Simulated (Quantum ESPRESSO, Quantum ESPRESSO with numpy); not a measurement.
# ZnH2 (invented, CdI2 type): |S| of holes against n = N_ionised, fitted and tested on a withheld row

System: ZnH2 (invented, CdI2 type), 1 Zn and 2 H in the cell, space group P-3m1. Cell as run: a = 2.739, b = 2.739, c = 4.262 Å, angles 90.0, 90.0, 120.0°, 3 atoms. From the study “ZnH2 (invented, CdI2 type): polar coupling, polarons and model mobilities”.

Method: DFT PBEsol, scalar-relativistic, plane waves, GBRV ultrasoft pseudopotentials (Quantum ESPRESSO 7.5). Settings shared by all rows: cutoff 45 Ry, fixed occupations. The continuum model cannot tell whether a carrier traps itself on a few atoms, as holes do in many halides and oxides. Two models stand side by side: the polaron model dresses the carrier and counts polar modes alone, while the relaxation-time model keeps the bare mass and adds acoustic and impurity scattering, so their mobilities need not agree. Hellwarth's formula also reads low where kT is well under the phonon energy, by about 3kT/2ħω. These are closed-form models on parabolic, isotropic bands, good for trends.

Parabolic valleys; elastic rates added, polar scattering with in-scattering (Rode's ladder).

Results; the value marked ? is withheld:

| n = N_ionised (cm⁻³) | \|S\| of holes (μV/K) |
| --- | --- |
| 1.000e15 | 1144 |
| 1.000e16 | ? |
| 1.000e17 | 752 |
| 1.000e18 | 565 |
| 1.000e19 | 379 |
| 1.000e20 | 176 |

Q: Fit the rows given and predict the |S| of holes at n = N_ionised = 1.000e16 cm⁻³.

**Law.** For a non-degenerate semiconductor the Seebeck coefficient moves by (k/e) ln 10 = 198 μV/K for each decade of carriers, a straight line in log10 n. Only rows with |S| over 200 μV/K (a picked bound, near the onset of degeneracy) and past any maximum of |S| are used. In symbols, S = c0 + c1 log10 n, with |S| of holes in μV/K.

**Fit.** Least squares on 4 rows: the means are 17.25 for log10 n and 710 for the value; the sums about the means are Sxx = 8.75 and Sxy = -1675. So c1 = Sxy/Sxx = -191.43 and c0 = 710 − c1 × 17.25 = 4012.14.

| n = N_ionised (cm⁻³) | log10 n | computed | fit | computed − fit |
| --- | --- | --- | --- | --- |
| 1.000e15 | 15 | 1144 | 1140.7 | 3.3 |
| 1.000e17 | 17 | 752 | 757.8 | -5.8 |
| 1.000e18 | 18 | 565 | 566.4 | -1.4 |
| 1.000e19 | 19 | 379 | 375.0 | 4.0 |

The slope is -191 μV/K a decade, 96 % of the non-degenerate 198.

**Prediction.** At n = N_ionised = 1.000e16 cm⁻³, log10 n = 16, so the law predicts 949.3 μV/K. The computed value is 946 μV/K, 3.3 below the prediction (0.3 % of it). The row lies between fitted rows, so this is an interpolation. The miss is about equal to the rms residual of the fit, 4.0.

Measured cost of this study's runs, whether or not they are used above (PBEsol, ZnH2, 3 atoms, cutoff 45 Ry), on shared hosts:

| program | run | k-mesh | dense mesh | hardware | runs | wall time |
| --- | --- | --- | --- | --- | --- | --- |
| Quantum ESPRESSO's pw.x | SCF | 6×6×4 | – | 4 MPI ranks of Intel Xeon Platinum 8375C at 2.90GHz (Ice Lake) | 1 | 3.2 s |
| Quantum ESPRESSO's pw.x | cell relaxation | 9×9×6 | – | 4 MPI ranks of Intel Xeon Platinum 8375C at 2.90GHz (Ice Lake) | 1 | 89 s |
| Quantum ESPRESSO's pw.x | SCF | 9×9×6 | – | 4 MPI ranks of Intel Xeon Platinum 8375C at 2.90GHz (Ice Lake) | 1 | 5.7 s |
| Quantum ESPRESSO's pw.x | states at fixed density | 18×18×10 | 18×18×10 | 4 MPI ranks of Intel Xeon Platinum 8375C at 2.90GHz (Ice Lake) | 1 | 11 s |
| Quantum ESPRESSO's pw.x | bands at fixed density | – | – | 4 MPI ranks of Intel Xeon Platinum 8375C at 2.90GHz (Ice Lake) | 10 | 1.8 to 5.5 s each |
| Quantum ESPRESSO's pw.x | relaxation of atoms | 9×9×4 | – | 4 MPI ranks of Intel Xeon Platinum 8375C at 2.90GHz (Ice Lake) | 6 | 11 to 20 s each |
| Quantum ESPRESSO's ph.x | phonons by linear response | 9×9×6 | – | 4 MPI ranks of Intel Xeon Platinum 8375C at 2.90GHz (Ice Lake) | 1 | 77 s |
| Quantum ESPRESSO's dynmat.x | zone-centre modes, IR and Raman | 9×9×6 | – | 1 thread of Intel Xeon Platinum 8375C at 2.90GHz (Ice Lake) | 3 | 0.66 s each |

Each time is that of one step. Some steps read the files of earlier runs, which need not all be listed here.

[Hosts, paths, dates, database ids (printed as entryN), source tags and the programs' standing remarks are cut or masked in the printed files.]
